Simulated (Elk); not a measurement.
# CoSn: moments or none

Wanted: the moments of CoSn and the energy gained by spin polarisation.

Calculated with Elk 11.2.3 (patched build); PBE; all-electron APW+lo, Dirac cores, scalar-relativistic bands.

**1. Starting point**

Symmetry: P6/mmm, No. 191, hexagonal system. The conventional cell has a = 5.246 Å, b = 5.246 Å, c = 4.188 Å, α = 90.00°, β = 90.00°, γ = 120.00°. Co has 6 Sn at 2.58 to 2.62 Å and 4 Co at 2.62 Å nearest. Sn has 6 Co at 2.58 Å nearest. Nearest to Sn lie 6 Co at 2.62 Å. Farther neighbours are not listed.

The cell comes from a database of computed structures and need not be the stable phase.

**2. Order 1, typed as ferro +++**

The parallel start comes first: it fits the smallest cell, keeps the most symmetry and shows whether parallel moments form.

Moments are seeded by fields in the spheres (the last three columns under atoms), set against the wanted direction and reduced each loop.

elk.in reads:

```
tasks
  0
  33
  73

xctype
  20

rgkmax
  7.0

nempty
  12

swidth
  0.001837

reducebf
  0.5

epsengy
  1e-05

maxscl
  100

lmaxi
  3

spinpol
  .true.

sppath
  './'

avec
  9.91357870202 0.00000000000 0.00000000000
  -4.95678935101 8.58541099842 0.00000000000
  0.00000000000 0.00000000000 7.91339878914

atoms
  2
  'Co.in'
  3
  0.0000000000 0.5000000000 0.0000000000   0.000000 0.000000 -0.100000
  0.5000000000 0.5000000000 0.0000000000   0.000000 0.000000 -0.100000
  0.5000000000 0.0000000000 0.0000000000   0.000000 0.000000 -0.100000
  'Sn.in'
  3
  0.6666666700 0.3333333300 0.5000000000   0.000000 0.000000 0.000000
  0.3333333300 0.6666666700 0.5000000000   0.000000 0.000000 0.000000
  0.0000000000 0.0000000000 0.0000000000   0.000000 0.000000 0.000000

ngridk
  8 8 8

plot3d
  0 0 0
  1 0 0
  0 1 0
  0 0 1
  27 27 21
```

On the command line:

```sh
OMP_NUM_THREADS=4 elk
```

Numbers of over 12 decimals in the logs are rounded to 6 here.

The log of the run:

```text
Info(gndstate): no moment of its own; a second start begins; STATE.OUT holds the state before
Info(gndstate): the second start gave no lower state; one of another order, or behind a
 stronger field, isn't excluded
Warning(gndstate): core states of species 1 leak from the muffin-tin :   0.7462395974E-03
Warning(gndstate): core states of species 2 leak from the muffin-tin :   0.1130038516E-03

--- INFO.OUT ---
┌─────────────────────────┐
│ Elk code version 11.2.3 │
└─────────────────────────┘

All units are atomic (Hartree, Bohr, etc.)

┌─────────────────────────────────────────────────┐
│ Ground-state run starting from atomic densities │
└─────────────────────────────────────────────────┘

Lattice vectors :
   9.913578702       0.000000000       0.000000000
  -4.956789351       8.585410998       0.000000000
   0.000000000       0.000000000       7.913398789

Reciprocal lattice vectors :
  0.6337958770      0.3659222202      -0.000000000
   0.000000000      0.7318444403       0.000000000
   0.000000000      -0.000000000      0.7939932606

Unit cell volume      :    673.5263659
Brillouin zone volume :   0.3682858252

Muffin-tin inner radius fraction :   0.1000000000E-01

Nuclei treated as point charges

Species : 1 (Co)
 parameters loaded from : Co.in
 name : cobalt
 nuclear charge    :   -27.00000000
 electronic charge :    27.00000000
 atomic mass :    107428.6517
 muffin-tin radius :    2.319923611
 number of radial points in muffin-tin :    993
 inner part over the whole radius :   0.9940365817E-02
 number on inner part of muffin-tin    :    700
 approximate nuclear radius :   0.7243775530E-04
 number of mesh points to nuclear radius :    334
 atomic positions (lattice), magnetic fields (Cartesian) :
  1 :   0.00000000  0.00000000  0.00000000    0.00000000  0.00000000 -0.10000000
  2 :   0.50000000  0.00000000  0.00000000    0.00000000  0.00000000 -0.10000000
  3 :   0.50000000  0.50000000  0.00000000    0.00000000  0.00000000 -0.10000000

Species : 2 (Sn)
 parameters loaded from : Sn.in
 name : tin
 nuclear charge    :   -50.00000000
 electronic charge :    50.00000000
 atomic mass :    216395.0922
 muffin-tin radius :    2.513250578
 number of radial points in muffin-tin :   1193
 inner part over the whole radius :   0.9878096236E-02
 number on inner part of muffin-tin    :    849
 approximate nuclear radius :   0.8828114845E-04
 number of mesh points to nuclear radius :    429
 atomic positions (lattice), magnetic fields (Cartesian) :
  1 :  -0.33333333 -0.16666667  0.50000000    0.00000000  0.00000000  0.00000000
  2 :   0.33333333  0.16666667  0.50000000    0.00000000  0.00000000  0.00000000
  3 :   0.00000000  0.50000000  0.00000000    0.00000000  0.00000000  0.00000000

Total number of atoms per unit cell :    6
Total muffin-tin volume :    356.3910931
 ratio of muffin-tin to unit cell volume :   0.5291420070

Spin treatment :
 spin-polarised
 global magnetic field (Cartesian) :    0.000000000       0.000000000       0.000000000
 collinear magnetisation in z-direction

Number of Bravais lattice symmetries :   24
Number of crystal symmetries         :   24
Crystal has inversion symmetry
Real symmetric eigensolver will be used

k-point grid :      8     8     8
k-point offset :    0.000000000       0.000000000       0.000000000
k-point set is reduced with full crystal symmetry group
Total number of k-points :       50

Muffin-tin radius times maximum |G+k| :    7.000000000
 using average radius
Maximum |G+k| for APW functions       :    2.896647100
Maximum (1/2)|G+k|²                   :    4.195282212
Maximum |G| for potential and density :    12.00000000
Constant for pseudocharge density :    8
 order of it for each species :   15  15
 order of it for pair densities of each species (exact exchange by exxq0 0: 15) :    9  11
Radial integration step length :    1

G-vector grid sizes :     40    40    32
Number of G-vectors :    19621

Maximum angular momentum used for
 APW functions            :    8
 outer part of muffin-tin :    6
 inner part of muffin-tin :    3

Total nuclear charge    :   -231.0000000
Total core charge       :    126.0000000
Total valence charge    :    105.0000000
Total excess charge     :    0.000000000
Total electronic charge :    231.0000000

Effective Wigner radius, rₛ :   0.8862399787

Number of empty states         :     72
Total number of valence states :    250
Total number of core states    :    126

Third-order local-orbitals added for an l without core states : T
Total number of local-orbitals :    117

Exchange-correlation functional :     20     0     0
 Perdew-Burke-Ernzerhof, Phys. Rev. Lett. 77, 3865 (1996)
 gradient requirement :    1
 generalised gradient approximation (GGA)

Smearing type :    3
 Fermi-Dirac
Smearing width :   0.1837000000E-02
Effective electronic temperature (K) :    580.0787206

Mixing type :    3
 Broyden mixing, J. Phys. A: Math. Gen. 17, L317 (1984)

Kohn-Sham potential initialised from atomic data

┌──────────────────────────────┐
│ Self-consistent loop started │
└──────────────────────────────┘

┌─────────────────┐
│ Loop number : 1 │
└─────────────────┘

Energies :
 Fermi                       :     0.146452
 sum of occupied eigenvalues :     -13614.175140894
 electron kinetic            :      23769.974906413
 core electron kinetic       :      22641.965301260
 Coulomb                     :     -45810.634589545
 Coulomb potential           :     -36450.918466191
 nuclear-nuclear             :     -2719.5118388395
 electron-nuclear            :     -49810.381292704
 Hartree                     :      6719.2585419983
 Madelung                    :     -27585.175356449
 xc potential                :     -933.07157660340
 xc effective B-field        :    -0.55696175255365E-01
 external B-field            :      0.000000
 exchange                    :     -665.41122111841
 correlation                 :     -11.998208741960
 electron entropic           :    -0.15270206746558E-02
 total energy                :     -22718.070640013
 (external B-field energy excluded from total)

Density of states at Fermi energy :    137.3535274
 (states/Hartree/unit cell)

Estimated indirect band gap :   0.2548366320E-03
 from k-point 4 to k-point 50
Estimated direct band gap   :   0.3745734086E-02
 at k-point 38

Charges :
 core                        :    126.0000000
 valence                     :    105.0000000
 interstitial                :    7.071980419
 muffin-tins (core leakage)
  species : 1 (Co)
   atom 1                    :    27.01457685     (  0.7278232674E-03)
   atom 2                    :    27.01457685     (  0.7278232674E-03)
   atom 3                    :    27.01457685     (  0.7278232674E-03)
[...]
electron kinetic            :      23772.434492095
 core electron kinetic       :      22644.013581627
 Coulomb                     :     -45809.438719592
 Coulomb potential           :     -36452.275868027
 nuclear-nuclear             :     -2719.5118388395
 electron-nuclear            :     -49806.573019975
 Hartree                     :      6716.6461392222
 Madelung                    :     -27583.300785579
 xc potential                :     -933.71595053314
 xc effective B-field        :    -0.59339195937667E-01
 external B-field            :      0.000000
 exchange                    :     -665.23792399146
 correlation                 :     -11.997440688344
 electron entropic           :    -0.16868693861258E-02
 total energy                :     -22714.241279046
 (external B-field energy excluded from total)

Density of states at Fermi energy :    153.3374556
 (states/Hartree/unit cell)

Estimated indirect band gap :   0.2238861147E-03
 from k-point 46 to k-point 34
Estimated direct band gap   :   0.9698107139E-03
 at k-point 39

Charges :
 core                        :    126.0000000
 valence                     :    105.0000000
 interstitial                :    7.153101795
 muffin-tins (core leakage)
  species : 1 (Co)
   atom 1                    :    26.96068654     (  0.7316679626E-03)
   atom 2                    :    26.96068654     (  0.7316679626E-03)
   atom 3                    :    26.96068654     (  0.7316679626E-03)
  species : 2 (Sn)
   atom 1                    :    47.71766131     (  0.1187803097E-03)
   atom 2                    :    47.71766131     (  0.1187803097E-03)
   atom 3                    :    47.52951599     (  0.1171327129E-03)
 total in muffin-tins        :    223.8468982
 total calculated charge     :    230.9955580
 total charge                :    231.0000000
 error                       :   0.4442045684E-02

Moments :
 interstitial                :  -0.3011914845
 muffin-tins
  species : 1 (Co)
   atom 1                    :   0.9006703240
   atom 2                    :   0.9006703240
   atom 3                    :   0.9006703240
  species : 2 (Sn)
   atom 1                    :  -0.5905912328E-01
   atom 2                    :  -0.5905912328E-01
   atom 3                    :  -0.9631909477E-01
 total in muffin-tins        :    2.487573631
 total moment                :    2.186382146

RMS change in Kohn-Sham potential (target) :    4.290740554     (  0.1000000000E-05)
Absolute change in total energy (target)   :    3.829360967     (  0.1000000000E-04)

[... loops 3 to 62 left out ...]

┌──────────────────┐
│ Loop number : 63 │
└──────────────────┘

Energies :
 Fermi                       :     0.312546
 sum of occupied eigenvalues :     -13588.238282867
 electron kinetic            :      23757.780784050
 core electron kinetic       :      22641.663860332
 Coulomb                     :     -45799.973567227
 Coulomb potential           :     -36465.646121476
 nuclear-nuclear             :     -2719.5118388395
 electron-nuclear            :     -49773.226912636
 Hartree                     :      6692.7651842486
 Madelung                    :     -27567.150506489
 xc potential                :     -880.37294544092
 xc effective B-field        :    -0.19450071533366E-10
 external B-field            :      0.000000
 exchange                    :     -663.47533871666
 correlation                 :     -11.994712586540
 electron entropic           :    -0.95831017368966E-03
 total energy                :     -22717.663792791
 (external B-field energy excluded from total)

Density of states at Fermi energy :    77.53869718
 (states/Hartree/unit cell)

Estimated indirect band gap :   0.6392332215E-03
 from k-point 17 to k-point 3
Estimated direct band gap   :   0.6970839688E-02
 at k-point 30

Charges :
 core                        :    126.0000000
 valence                     :    105.0000000
 interstitial                :    8.157994752
 muffin-tins (core leakage)
  species : 1 (Co)
   atom 1                    :    26.19582973     (  0.7462395973E-03)
   atom 2                    :    26.19582973     (  0.7462395973E-03)
   atom 3                    :    26.19582973     (  0.7462395973E-03)
  species : 2 (Sn)
   atom 1                    :    48.12777642     (  0.1130038505E-03)
   atom 2                    :    48.12777642     (  0.1130038505E-03)
   atom 3                    :    47.99896320     (  0.1116848412E-03)
 total in muffin-tins        :    222.8420052
 total calculated charge     :    230.9956760
 total charge                :    231.0000000
 error                       :   0.4324014357E-02

Moments :
 interstitial                :  -0.9285236527E-05
 muffin-tins
  species : 1 (Co)
   atom 1                    :   0.1589729655E-05
   atom 2                    :   0.1589729655E-05
   atom 3                    :   0.1589729655E-05
  species : 2 (Sn)
   atom 1                    :   0.5463007003E-06
   atom 2                    :   0.5463007003E-06
   atom 3                    :  -0.4600719350E-05
 total in muffin-tins        :   0.1261071016E-05
 total moment                :  -0.8024165511E-05

RMS change in Kohn-Sham potential (target) :   0.1377317032E-06 (  0.1000000000E-05)
Absolute change in total energy (target)   :   0.6331370969E-05 (  0.1000000000E-04)

Convergence targets achieved

┌──────────────────┐
│ Loop number : 64 │
└──────────────────┘

Energies :
 Fermi                       :     0.312546
 sum of occupied eigenvalues :     -13588.238282785
 electron kinetic            :      23757.780783860
 core electron kinetic       :      22641.663860405
 Coulomb                     :     -45799.973566941
 Coulomb potential           :     -36465.646121743
 nuclear-nuclear             :     -2719.5118388395
 electron-nuclear            :     -49773.226911789
 Hartree                     :      6692.7651836874
 Madelung                    :     -27567.150506070
 xc potential                :     -880.37294490203
 xc effective B-field        :    -0.19261378965272E-10
 external B-field            :      0.000000
 exchange                    :     -663.47533868120
 correlation                 :     -11.994712586500
 electron entropic           :    -0.95831033696029E-03
 total energy                :     -22717.663792659
 (external B-field energy excluded from total)

Density of states at Fermi energy :    77.53871012
 (states/Hartree/unit cell)

Estimated indirect band gap :   0.6392355197E-03
 from k-point 17 to k-point 3
Estimated direct band gap   :   0.6970841167E-02
 at k-point 30

Charges :
 core                        :    126.0000000
 valence                     :    105.0000000
 interstitial                :    8.157994771
 muffin-tins (core leakage)
  species : 1 (Co)
   atom 1                    :    26.19582972     (  0.7462395974E-03)
   atom 2                    :    26.19582972     (  0.7462395974E-03)
   atom 3                    :    26.19582972     (  0.7462395974E-03)
  species : 2 (Sn)
   atom 1                    :    48.12777643     (  0.1130038516E-03)
   atom 2                    :    48.12777643     (  0.1130038516E-03)
   atom 3                    :    47.99896320     (  0.1116848401E-03)
 total in muffin-tins        :    222.8420052
 total calculated charge     :    230.9956760
 total charge                :    231.0000000
 error                       :   0.4324014359E-02

Moments :
 interstitial                :  -0.9235461700E-05
 muffin-tins
  species : 1 (Co)
   atom 1                    :   0.1588216965E-05
   atom 2                    :   0.1588216965E-05
   atom 3                    :   0.1588216965E-05
  species : 2 (Sn)
   atom 1                    :   0.5438519339E-06
   atom 2                    :   0.5438519339E-06
   atom 3                    :  -0.4576849908E-05
 total in muffin-tins        :   0.1275504854E-05
 total moment                :  -0.7959956846E-05

┌──────────────────────────────┐
│ Self-consistent loop stopped │
└──────────────────────────────┘

Warning : core states of species 1 leak from the muffin-tin :   0.7462395974E-03

Warning : core states of species 2 leak from the muffin-tin :   0.1130038516E-03

Wrote STATE.OUT
```

Wall time 43 min (4 threads of Arm Neoverse V1, shared host); peak memory 0.75 GiB.

The moments died away, and this build then starts once more from a stronger push, within the same count of loops. That gave no lower state.

The spin moment in the muffin-tin sphere vanishes on all atoms.

Read from the output:

```yaml
final_state: non-magnetic
```

After 64 cycles the seed has died away: no moment is left.

(Part 1 of 2 ends here.)

[Logs and program files are shortened in this print: banners, set-up blocks, solver, clock and traceback lines can be left out without a mark of their own.]

[Logs are printed without paths, hosts, clocks, repeated set-up lines and the standing remarks that a program may print on its own settings, such as how far it seeks lower states.]

[Hosts, paths, dates, database ids (printed as entryN), source tags and the programs' standing remarks are cut or masked in the printed files.]

[Where a cell is said to come from a database of computed structures, the database is the Materials Project.]
